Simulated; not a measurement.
# SiC (F-43m): B_Si, q = 0

One charge state (0) of a substitutional impurity in SiC (F-43m), run in a cell of 54 host atoms with 1 Si taken out and 1 B put in.

Calculated with an electronic-structure code; plane-wave PAW DFT, r2SCAN, HSE06 and PBE0; relaxation and single points of a defect supercell.

Report form: the programs' logs are mostly left out.

In doubt: a hybrid run on one k-point (step 3), which bears on gaps, levels and energies.

**1. Set-up**

The cell holds 54 atoms: 26 Si, 27 C and 1 B. Cell: a = 9.242 Å, b = 9.242 Å, c = 9.242 Å, α = 60.0°, β = 60.0°, γ = 60.0°. It derives from SiC (space group F-43m). Nearest the centre at fractional (0.333, 0.667, 0.667): B35 at 0.00 Å, C30 at 1.89 Å, C34 at 1.89 Å, C36 at 1.89 Å, C18 at 1.89 Å, Si25 at 3.08 Å, Si23 at 3.08 Å, Si13 at 3.08 Å.

As a file:

```xyz
54
Lattice="0.0000 6.5349 6.5349 6.5349 0.0000 6.5349 6.5349 6.5349 0.0000" Properties=species:S:1:pos:R:3 pbc="T T T"
Si    0.0000    0.0000    0.0000
C     1.0891    1.0891    1.0891
Si    2.1783    2.1783    0.0000
C     3.2674    3.2674    1.0891
Si    4.3566    4.3566    0.0000
C     5.4457    5.4457    1.0891
Si    2.1783    0.0000    2.1783
C     3.2674    1.0891    3.2674
Si    4.3566    2.1783    2.1783
C     5.4457    3.2674    3.2674
Si    6.5349    4.3566    2.1783
C     7.6240    5.4457    3.2674
Si    4.3566    0.0000    4.3566
C     5.4457    1.0891    5.4457
Si    6.5349    2.1783    4.3566
C     7.6240    3.2674    5.4457
Si    8.7132    4.3566    4.3566
C     9.8023    5.4457    5.4457
Si    0.0000    2.1783    2.1783
C     1.0891    3.2674    3.2674
Si    2.1783    4.3566    2.1783
C     3.2674    5.4457    3.2674
Si    4.3566    6.5349    2.1783
C     5.4457    7.6240    3.2674
Si    2.1783    2.1783    4.3566
C     3.2674    3.2674    5.4457
Si    4.3566    4.3566    4.3566
C     5.4457    5.4457    5.4457
Si    6.5349    6.5349    4.3566
C     7.6240    7.6240    5.4457
Si    4.3566    2.1783    6.5349
C     5.4457    3.2674    7.6240
Si    6.5349    4.3566    6.5349
C     7.6240    5.4457    7.6240
B     8.7132    6.5349    6.5349
C     9.8023    7.6240    7.6240
Si    0.0000    4.3566    4.3566
C     1.0891    5.4457    5.4457
Si    2.1783    6.5349    4.3566
C     3.2674    7.6240    5.4457
Si    4.3566    8.7132    4.3566
C     5.4457    9.8023    5.4457
Si    2.1783    4.3566    6.5349
C     3.2674    5.4457    7.6240
Si    4.3566    6.5349    6.5349
C     5.4457    7.6240    7.6240
Si    6.5349    8.7132    6.5349
C     7.6240    9.8023    7.6240
Si    4.3566    4.3566    8.7132
C     5.4457    5.4457    9.8023
Si    6.5349    6.5349    8.7132
C     7.6240    7.6240    9.8023
Si    8.7132    8.7132    8.7132
C     9.8023    9.8023    9.8023
```

Known beforehand: the electronic dielectric constant, 7.06, and the static one, 10.43, computed on the host (DFPT, PBEsol, on the r2SCAN cell), and a cell off the functional's own equilibrium shifts the ionic part.

The cell's shortest repeat is 9.2 Å.

The total moment is held at 1 μB.

**2. Geometry, r2SCAN**

Each atom starts 0.05 Å or so off its site in a random direction: a symmetric start keeps its symmetry, and would miss off-centre moves and Jahn–Teller distortions. Forces are taken on a 2×2×2 shifted mesh. The electron count is odd, so at least one spin is unpaired; this run locks the moment at 1 μB.

Contents of q0_M1.relax/input.yaml:

```yaml
crystal:
  lattice:
    - [0.0, 2.17829624, 2.17829624]
    - [2.17829624, 0.0, 2.17829624]
    - [2.17829624, 2.17829624, 0.0]
  atoms:
    - { symbol: Si, position: [0.0, 0.0, 0.0] }
    - { symbol: C, position: [0.25, 0.25, 0.25] }
  supercell: [3, 3, 3]
  defects: [{ substitution: { at: 34, symbol: B } }]
basis:
  ecutwfc: 500
  xc_grid: 2
hamiltonian:
  xc: r2scan
  pseudopotentials: { kind: paw, paw: { folder: soft_1 } }
kpoints:
  mp_grid: { grid: [2, 2, 2], shift: [0.5, 0.5, 0.5] }
magnetization:
  spin_polarized: true
  initial_magnetization: 1
  spin_locking: { lock_magnetization: hard }
scf:
  occupations: { method: fixed }
  max_iter: 100
output:
  forces: true
  charged_corrections:
    epsilon: 7.06
    static_epsilon: 10.43
    defect_position: [0.333333, 0.666667, 0.666667]
relax:
  f_tol: 0.02
  max_steps: 60
  random_displacement: { amplitude: 0.05, seed: 4576 }
checkpoint:
  write: "../q0_M1.relax.run"
  compress: false
  write_wavefunctions: true
  write_every: 100000
```

Started as:

```
dft run input.yaml --threads 8 --pin off --max-ram 18841MiB --backend cpu --events-out ev --progress --plain --runs-dir out
```

Wall time 3.6 min (8 threads of Arm Neoverse V2, shared host); peak memory 4.9 GiB; 28 min of CPU time.

Relaxation path:

| step | energy less that of the first step (eV) | largest force component (eV/Å) |
| --- | --- | --- |
| 1 | 0.0000 | 2.0846 |
| 2 | -1.5563 | 1.2340 |
| 3 | -2.0213 | 0.1730 |
| 4 | -2.0211 | 0.1882 |
| 5 | -2.0266 | 0.0520 |
| 6 | -2.0272 | 0.0048 |
| 7 | -2.0272 | 0.0021 |
| 8 | -2.0272 | 0.0013 |
| 9 | -2.0272 | 0.0011 |
| 10 | -2.0272 | 0.0009 |

Relaxation step 4 was tried and not accepted.

The atoms that moved most (Å, from the sites as typed, ahead of the random displacement, the mean shift of all atoms taken out):

| atom | dx | dy | dz | length |
| --- | --- | --- | --- | --- |
| C36 | -0.072 | -0.070 | -0.071 | 0.123 |
| C18 | -0.067 | 0.064 | 0.061 | 0.111 |
| C34 | 0.060 | 0.064 | -0.066 | 0.110 |
| C30 | 0.055 | -0.060 | 0.056 | 0.099 |
| Si17 | 0.004 | 0.026 | 0.027 | 0.038 |
| Si33 | 0.027 | 0.026 | 0.004 | 0.038 |
| Si29 | 0.026 | 0.003 | 0.026 | 0.037 |
| Si25 | 0.001 | -0.025 | 0.026 | 0.036 |

The largest force component ends at 0.0009 eV/Å, within the tolerance of 0.02 eV/Å. The energy fell by 2.03 eV, counted from the randomly displaced start.

Neighbours of B35 at the end:

| atom | distance (Å) |
| --- | --- |
| C36 | 1.737 |
| C18 | 1.777 |
| C34 | 1.778 |
| C30 | 1.812 |
| Si23 | 3.019 |
| Si31 | 3.031 |
| Si53 | 3.032 |
| Si5 | 3.033 |
| Si21 | 3.033 |
| Si13 | 3.047 |
| Si51 | 3.048 |
| Si25 | 3.059 |
| Si47 | 3.060 |
| Si17 | 3.060 |
| Si33 | 3.060 |
| Si29 | 3.075 |

**3. Geometry, HSE06**

A change of functional changes the forces, most of all where a carrier localises, so the structure is relaxed again under HSE06.

The sampling is now one point at (¼, ¼, ¼).

Contents of q0_M1.hrelax/input.yaml:

```yaml
crystal:
  checkpoint: "../q0_M1.relax.run"
  host: checkpoint
basis:
  ecutwfc: 420
  xc_grid: 2
hamiltonian:
  xc: hse06
  pseudopotentials: { kind: paw, paw: { folder: soft_1 } }
kpoints:
  mp_grid: { grid: [1, 1, 1], shift: [0.25, 0.25, 0.25] }
magnetization:
  spin_polarized: true
  initial_magnetization: 1
  spin_locking: { lock_magnetization: hard }
scf:
  occupations: { method: fixed }
  max_iter: 100
output:
  forces: true
  charged_corrections:
    epsilon: 7.06
    static_epsilon: 10.43
    defect_position: [0.333333, 0.666667, 0.666667]
relax:
  f_tol: 0.03
  max_steps: 40
  escape_saddle: false
checkpoint:
  write: "../q0_M1.hrelax.run"
  compress: false
  write_wavefunctions: true
  write_every: 100000
```

Elapsed: 7 min, on 8 threads; peak memory 2 GiB; 51 min of CPU time.

The steps of the relaxation:

| step | energy less that of the first step (eV) | largest force component (eV/Å) |
| --- | --- | --- |
| 1 | 0.0000 | 0.5309 |
| 2 | -0.0322 | 0.3227 |
| 3 | -0.0998 | 0.2959 |
| 4 | -0.1851 | 0.3938 |
| 5 | -0.1472 | 1.0612 |
| 6 | -0.2763 | 0.1799 |
| 7 | -0.2881 | 0.2192 |
| 8 | -0.2929 | 0.0609 |
| 9 | -0.2936 | 0.0094 |

Relaxation step 5 was tried and not accepted.

The atoms that moved most (Å):

| atom | dx | dy | dz | length |
| --- | --- | --- | --- | --- |
| B35 | 0.193 | -0.214 | 0.194 | 0.347 |
| C30 | -0.190 | 0.189 | -0.190 | 0.329 |
| Si29 | -0.054 | -0.008 | -0.054 | 0.077 |
| Si25 | 0.007 | 0.042 | -0.048 | 0.064 |
| Si47 | -0.048 | 0.042 | 0.007 | 0.064 |
| C34 | 0.038 | 0.010 | 0.003 | 0.040 |
| C18 | 0.003 | 0.009 | 0.038 | 0.039 |
| C24 | -0.024 | 0.014 | -0.024 | 0.037 |

The largest force component ends at 0.0094 eV/Å, within the tolerance of 0.03 eV/Å. The energy fell by 0.29 eV.

Neighbours of B35 at the end:

| atom | distance (Å) |
| --- | --- |
| C36 | 1.654 |
| C34 | 1.660 |
| C18 | 1.660 |
| C30 | 2.487 |
| Si23 | 2.762 |
| Si21 | 2.771 |
| Si5 | 2.771 |
| Si53 | 3.058 |
| Si31 | 3.058 |
| Si51 | 3.065 |
| Si13 | 3.065 |
| Si33 | 3.069 |
| Si17 | 3.069 |

**4. Levels and charges at this geometry**

Defect states can disperse in a cell of this size, so the energy is taken again at a 2×2×2 shifted mesh, on the relaxed structure. This run also reports how far each state near the gap is spread, and the spin density at the nuclei.

The sampling is now a 2×2×2 shifted mesh.

Contents of q0_M1.hyb/input.yaml:

```yaml
crystal:
  checkpoint: "../q0_M1.hrelax.run"
  host: checkpoint
basis:
  ecutwfc: 420
  xc_grid: 2
hamiltonian:
  xc: hse06
  pseudopotentials: { kind: paw, paw: { folder: soft_1 } }
kpoints:
  mp_grid: { grid: [2, 2, 2], shift: [0.5, 0.5, 0.5] }
magnetization:
  spin_polarized: true
  initial_magnetization: 1
  spin_locking: { lock_magnetization: hard }
scf:
  occupations: { method: fixed }
  max_iter: 100
output:
  forces: true
  charged_corrections:
    epsilon: 7.06
    static_epsilon: 10.43
    defect_position: [0.333333, 0.666667, 0.666667]
  eigenvalues: true
  eigenstates: { localisation: true }
  populations: true
  efg: {}
  write_density: true
  write_potential: true
  volumetric_format: npy
checkpoint:
  read: "../q0_M1.hrelax.run"
  write: "../q0_M1.hyb.run"
  compress: false
  write_wavefunctions: false
  write_every: 100000
```

Run time: 5.1 min. Hardware: 8 threads; peak memory 6.3 GiB.

Under HSE06 at a 2×2×2 shifted mesh the largest force component on this structure is 0.15 eV/Å, so it isn't at rest in these settings.

From eigenstates.tsv, first k-point; energies on the run's zero. The participation number counts the atoms that a state is spread over, of 54; bands count from 0.

| spin | band | energy (eV) | occupation | participation | largest share on | share |
| --- | --- | --- | --- | --- | --- | --- |
| down | 101 | 7.924 | 1.00 | 35.4 | C18 | 0.06 |
| down | 102 | 7.931 | 1.00 | 39.5 | C16 | 0.05 |
| down | 103 | 8.052 | 1.00 | 39.4 | C36 | 0.05 |
| down | 104 | 8.095 | 1.00 | 35.0 | C36 | 0.07 |
| down | 105 | 8.435 | 1.00 | 34.4 | C44 | 0.05 |
| down | 106 | 8.606 | 1.00 | 40.0 | C36 | 0.05 |
| down | 107 | 10.655 | 0.00 | 4.6 | C30 | 0.44 |
| down | 108 | 11.998 | 0.00 | 43.6 | B35 | 0.07 |
| down | 109 | 12.183 | 0.00 | 48.8 | Si9 | 0.03 |
| down | 110 | 12.221 | 0.00 | 48.5 | Si49 | 0.03 |
| down | 111 | 12.796 | 0.00 | 46.8 | B35 | 0.06 |
| up | 102 | 7.891 | 1.00 | 36.9 | C16 | 0.06 |
| up | 103 | 8.028 | 1.00 | 38.2 | C36 | 0.06 |
| up | 104 | 8.033 | 1.00 | 39.4 | C36 | 0.05 |
| up | 105 | 8.226 | 1.00 | 26.6 | C30 | 0.12 |
| up | 106 | 8.584 | 1.00 | 39.4 | C36 | 0.05 |
| up | 107 | 8.797 | 1.00 | 15.5 | C30 | 0.21 |
| up | 108 | 11.951 | 0.00 | 37.7 | B35 | 0.10 |
| up | 109 | 12.172 | 0.00 | 48.7 | Si9 | 0.03 |
| up | 110 | 12.214 | 0.00 | 48.6 | Si49 | 0.03 |
| up | 111 | 12.756 | 0.00 | 44.1 | B35 | 0.07 |
| up | 112 | 12.948 | 0.00 | 50.2 | Si15 | 0.03 |

Under HSE06 at the first k-point of a 2×2×2 shifted mesh, the highest filled state is spin up, spread over 16 of 54 atoms, and the lowest empty one, 1.86 eV above it, is spin down, spread over 5 of 54 atoms.

Löwdin populations of the atoms near the centre, and their excess over far atoms of the same element, which can also hold differences between inequivalent host sites (the log counts sites from 0):

| atom | distance from the centre (Å) | electrons | excess |
| --- | --- | --- | --- |
| B35 | 0.37 | 2.824 | - |
| C18 | 1.75 | 4.775 | -0.175 |
| C36 | 1.75 | 4.777 | -0.173 |
| C34 | 1.75 | 4.775 | -0.175 |
| C30 | 2.12 | 4.719 | -0.231 |
| Si31 | 3.04 | 2.977 | 0.011 |
| Si53 | 3.04 | 2.977 | 0.011 |
| Si13 | 3.04 | 2.976 | 0.011 |

The largest moments in the atoms' spheres: C30 0.36, C42 0.03, C20 0.03, C24 0.03, C34 0.02, C18 0.02 μB.

Contact couplings A = (2/3) μ0 ge μB gN μN ρs / (2S h), for each element's most abundant magnetic isotope:

| atom | isotope | distance from the centre (Å) | contact spin density (e/Å³) | A (MHz) |
| --- | --- | --- | --- | --- |
| C30 | 13C | 2.12 | 0.466 | 77.7 |
| Si25 | 29Si | 3.11 | -0.224 | 29.5 |
| Si47 | 29Si | 3.11 | -0.224 | 29.5 |
| Si29 | 29Si | 3.12 | -0.215 | 28.3 |
| C24 | 13C | 4.71 | 0.110 | 18.3 |
| C20 | 13C | 4.71 | 0.109 | 18.2 |
| C42 | 13C | 4.71 | 0.109 | 18.2 |
| Si23 | 29Si | 3.06 | 0.0807 | -10.6 |
| C36 | 13C | 1.75 | 0.0588 | 9.8 |
| Si5 | 29Si | 3.06 | 0.0738 | -9.7 |

Spin density in the ac plane at fractional y = 0.667, through the centre, with atoms of Si and B within 0.45 Å of it.

Values in units of 1e-2 e/Å³, 13 rows by 16 columns, each cell a mean:
```
 0.0  0.0  0.0  0.0  0.0  0.0  0.0  0.0  0.0  0.0  0.0  0.0  0.0  0.0  0.0  0.0
 0.2  0.3  0.1  0.0  0.0  0.2  0.3  0.1  0.0  0.0  0.0  0.0  0.0  0.0  0.0  0.0
 0.2  1.1  1.3  0.1 -0.2  0.1  1.2  1.0  0.2  0.0  0.0  0.0  0.1  0.0  0.0  0.0
 0.1  0.5  1.2  0.3 -0.4 -0.3  0.2  1.0  0.5  0.1  0.0  0.0  0.0  0.0  0.0  0.0
 0.0  0.1  0.1  0.0 -0.3 -0.3 -0.4 -0.1  0.1  0.1  0.0  0.0  0.0  0.0  0.0  0.0
 0.0  0.0  0.0  0.0 -0.1 -0.2 -0.1 -0.1  0.0  0.0  0.0  0.0  0.0  0.0  0.0  0.0
 0.0  0.0  0.0  0.0  0.0  0.2  1.2  1.1  0.2  0.0  0.0  0.0  0.0  0.0  0.0  0.0
 0.0  0.0  0.0  0.0  0.0  0.1  0.6  1.1  0.5  0.1  0.0  0.0  0.0  0.0  0.0  0.0
 0.0  0.0  0.0  0.0  0.0  0.0  0.1  0.1  0.1  0.1  0.0  0.0  0.0  0.0  0.0  0.0
 0.0  0.0  0.0  0.0  0.0  0.0  0.0  0.0  0.0  0.0  0.0  0.0  0.0  0.0  0.0  0.0
 0.0  0.0  0.0  0.0  0.0  0.0  0.0  0.0  0.0  0.0  0.0  0.0  0.0  0.0  0.0  0.0
 0.0  0.0  0.0  0.0  0.0  0.0  0.0  0.1  0.0  0.0  0.0  0.0  0.1  0.0  0.0  0.0
 0.0  0.0  0.0  0.0  0.0  0.0  0.0  0.0  0.0  0.0  0.0  0.0  0.0  0.0  0.0  0.0
```
Columns run along a (9.2 Å), rows up along c (9.2 Å). Atoms in or near the plane, at fractional coordinates: Si at (0.00, 0.00), Si at (0.00, 0.33), Si at (0.00, 0.67), Si at (0.33, 0.00), Si at (0.33, 0.34), B at (0.32, 0.65), Si at (0.67, 0.00), Si at (0.66, 0.34), Si at (0.66, 0.66).

Electrostatic potential energy in the ac plane at fractional y = 0.667, through the centre, with atoms of Si and B within 0.45 Å of it. With pseudopotentials it is smooth inside the atoms' cores, unlike the true potential.

Ten even steps from '0' (-26 eV) to '9' (12 eV), each cell a mean:
```
42179971240489960320699840
10269996200489986201689984
76689999866789999866899998
98889999988899999987899999
98658999996589888986589888
57645888887458743577468743
13777884258778610127778600
61489983005999712623899713
41179997203899951320699840
10269999756899985101699985
76689999998999999766899999
98789999997799999987899999
98668887886468877886689888
57657852367668732477568633
14778730115888611126788501
61489841540699722622899613
41279972130489961220699841
10279997311489986212699984
76789999876789999877899998
98889999998899999988899999
98668988897579888886589888
67657853477557743477468743
03778730016778710026778500
61489831631799822622899613
```
Columns run along a (9.2 Å; values clipped at the 3rd and 97th percentile), rows up along c (9.2 Å). Atoms in or near the plane, at fractional coordinates: Si at (0.00, 0.00), Si at (0.00, 0.33), Si at (0.00, 0.67), Si at (0.33, 0.00), Si at (0.33, 0.34), B at (0.32, 0.65), Si at (0.67, 0.00), Si at (0.66, 0.34), Si at (0.66, 0.66).

Valence density in the ac plane at fractional y = 0.667, through the centre, with atoms of Si and B within 0.45 Å of it. It is the smooth field of the valence electrons, not physical close to the nuclei.

Values in units of 1e-1 e/Å³, 13 rows by 16 columns, each cell a mean:
```
2.6 3.1 2.3 1.9 2.5 2.6 2.9 2.6 1.8 2.3 2.6 3.0 3.0 2.0 2.0 2.5
4.5 6.3 3.3 1.2 1.5 4.3 6.2 3.6 1.3 1.2 3.0 6.2 5.5 2.2 1.0 1.7
4.4 8.4 7.8 3.7 2.2 4.1 8.3 7.9 4.1 2.3 3.2 6.7 9.3 6.2 3.1 2.3
3.7 6.9 7.7 6.4 5.1 5.0 6.9 7.7 6.7 4.3 2.6 5.4 7.4 7.2 5.7 2.7
1.9 3.3 3.1 2.7 3.8 4.5 4.7 3.1 2.9 3.2 2.0 2.4 3.4 2.7 3.0 2.6
4.9 5.1 2.5 1.0 1.5 4.2 5.9 3.1 1.2 1.3 3.2 5.4 4.2 1.6 1.0 2.3
5.1 8.3 5.9 2.7 1.9 4.0 8.1 7.5 3.6 1.9 3.0 6.6 8.0 4.5 2.1 2.2
5.0 8.1 8.4 6.3 3.4 3.9 7.2 8.2 6.9 4.3 3.1 6.3 8.6 7.8 5.3 2.8
2.0 4.2 4.1 4.1 3.2 1.7 3.3 3.6 3.4 3.5 1.7 2.8 4.4 4.0 4.2 2.4
4.0 3.9 2.1 1.3 2.1 3.6 4.3 2.6 1.2 1.6 3.1 4.3 3.3 1.6 1.4 2.5
5.1 7.4 4.3 1.7 1.5 3.8 7.3 5.7 2.3 1.4 2.8 6.4 6.8 3.1 1.3 1.9
5.3 8.8 8.4 5.2 2.9 4.1 7.9 9.4 6.5 3.6 3.3 6.7 9.5 7.5 4.2 2.8
2.9 5.7 5.8 5.7 3.4 2.3 5.1 5.9 5.8 4.6 2.0 4.1 6.0 5.7 5.3 2.6
```
Columns run along a (9.2 Å), rows up along c (9.2 Å). Atoms in or near the plane, at fractional coordinates: Si at (0.00, 0.00), Si at (0.00, 0.33), Si at (0.00, 0.67), Si at (0.33, 0.00), Si at (0.33, 0.34), B at (0.32, 0.65), Si at (0.67, 0.00), Si at (0.66, 0.34), Si at (0.66, 0.66).

**5. Single point on the relaxed structure, PBE0**

PBE0 on the same structure is run to see how far the result rests on the functional.

q0_M1.hyb2/input.yaml, as its differences from q0_M1.hyb/input.yaml of step 4:

```diff
@@ -7,3 +7,3 @@
 hamiltonian:
-  xc: hse06
+  xc: pbe0
   pseudopotentials: { kind: paw, paw: { folder: soft_1 } }
@@ -25,11 +25,5 @@
   eigenvalues: true
-  eigenstates: { localisation: true }
-  populations: true
-  efg: {}
-  write_density: true
-  write_potential: true
-  volumetric_format: npy
 checkpoint:
   read: "../q0_M1.hrelax.run"
-  write: "../q0_M1.hyb.run"
+  write: "../q0_M1.hyb2.run"
   compress: false
```

It took 4.7 min on 8 threads; peak memory 6.3 GiB; 35 min of CPU time.

Under PBE0 at a 2×2×2 shifted mesh the largest force component on this structure is 0.15 eV/Å, so it isn't at rest in these settings. Filled and empty levels lie 1.86 eV apart.

The largest moments in the atoms' spheres: C30 0.37, C42 0.03, C20 0.03, C24 0.03, C18 0.02, C34 0.02 μB.

**6. Outcome**

| Property | Result |
| --- | --- |
| charge | 0 |
| total moment | 1.00 μB, locked in the input |
| energy gained in the first finished relaxation of this state as set up | 2.03 eV, from the randomly displaced start |
| largest displacement from the ideal sites (HSE06) | 0.38 Å, counted against the far atoms |
| neighbours of B35 (HSE06) | C 1.65, C 1.66, C 1.66, C 2.49, Si 2.76, Si 2.77, Si 2.77 Å |
| move of B35 off its site | 0.37 Å |
| highest filled state at the first k-point | spin up, spread over 16 of 54 atoms |
| lowest empty state at the first k-point | 1.86 eV above it, spin down, spread over 5 of 54 atoms |
| largest moment in an atom's sphere | 0.36 μB on C30, 2.1 Å from the centre |
| largest moment in an atom's sphere | 0.37 μB on C30, 2.1 Å from the centre |

In words: At charge 0 the cell relaxes by 2.03 eV from its start (a figure that depends in part on that start) in its first finished relaxation; after the last one (HSE06) atoms stand up to 0.38 Å from the ideal sites; at the first k-point the highest filled state is spread over 16 of 54 atoms and the lowest empty one lies 1.86 eV above it. The energy fell by 2.027 eV from the randomly displaced start; against the sites as typed, C36 ends farthest off, by 0.12 Å, once the mean shift is taken out. Under HSE06, from the first step to the last the energy fell by 0.294 eV, and the largest move was 0.35 Å (B35). Under HSE06 at a 2×2×2 shifted mesh the largest force component on this structure is 0.15 eV/Å, so it isn't at rest in these settings. What this leaves open: the structures are those of HSE06; force components of up to 0.15 eV/Å remain in a run at the final settings.

[Logs are printed without paths, hosts, clocks, repeated set-up lines and the standing remarks that a program may print on its own settings, such as how far it seeks lower states.]

[Hosts, paths, dates, database ids (printed as entryN), source tags and the programs' standing remarks are cut or masked in the printed files.]

[A defect's name tells the site on which it was built; relaxed atoms can leave that site.]

[For some hosts the program warned that the k-mesh of the response run may be too coarse for force constants and the static dielectric constant; such warnings are not shown here.]
